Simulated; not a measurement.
# Calculated records

### Relaxing generalised stacking fault on (110) of a KCl-RbCl solid solution (80 atoms)

The cell holds 80 atoms: 13 Rb, 40 Cl and 27 K. Cell: a = 7.339 Å, b = 10.379 Å, c = 26.050 Å, α = 90.0°, β = 89.3°, γ = 90.0°. It derives from KCl and RbCl. CsCl-type KCl (a = 3.6697 A), cell with z along [110], 2 x 2 x 5 periods; the third cell vector is tilted by 0.083 of [001] and lengthened by 0.1 A, so the cell holds one fault; displaced by a Gaussian of 0.01 A; 13 of 40 K sites given to Rb at random (lattice constant by Vegard's rule between KCl and RbCl); then relaxed. The structure's axis is c.

| Item | Value |
| --- | --- |
| method | Kohn-Sham DFT, PBE, PAW (set soft_2), plane waves |
| program | unnamed code |
| settings of one run | cutoff 420 eV, 2×1×1 k-mesh, Fermi-Dirac occupations, smearing width 0.025 eV |
| cost | 3 runs, 1.9 min in all on 8 threads of Arm Neoverse V2, shared host (the runs of this entry) |
| notes | The host structure and its lattice constant were typed by rule, without a check against the phase diagram. |
| energy change in the relaxation | -5.013 meV/atom |
| r.m.s. displacement | 0.092 Å |
| largest displacement | 0.163 Å |
| free energy per atom | -1591.5261 eV/atom |
| density | 3 g/cm³ |
| pressure | 4.76 GPa |
| r.m.s. force component | 0.00413 eV/Å |
| spacing of highest filled and lowest empty level | 5.586 eV |
| wall time of the 3 DFT runs | 1.9 min |

Relaxation lowers the energy by 5.01 meV/atom and moves atoms by 0.092 Å r.m.s.; the r.m.s. force component goes from 0.10 to 0.0041 eV/Å, the pressure goes from 4.9 to 4.8 GPa, and the gap from 5.57 to 5.59 eV. By the final cutoffs no bond was broken or made. Layers on the two sides of the fault moved in opposite directions along the plane, so much of the imposed slip has spread into a shear of the crystal. From the first step to the last the energy fell by 0.401 eV, and the largest move was 0.16 Å (Cl78, with 1 other atom within 2 % of it).

[Hosts, paths, dates, database ids (printed as entryN), source tags and the programs' standing remarks are cut or masked in the printed files.]
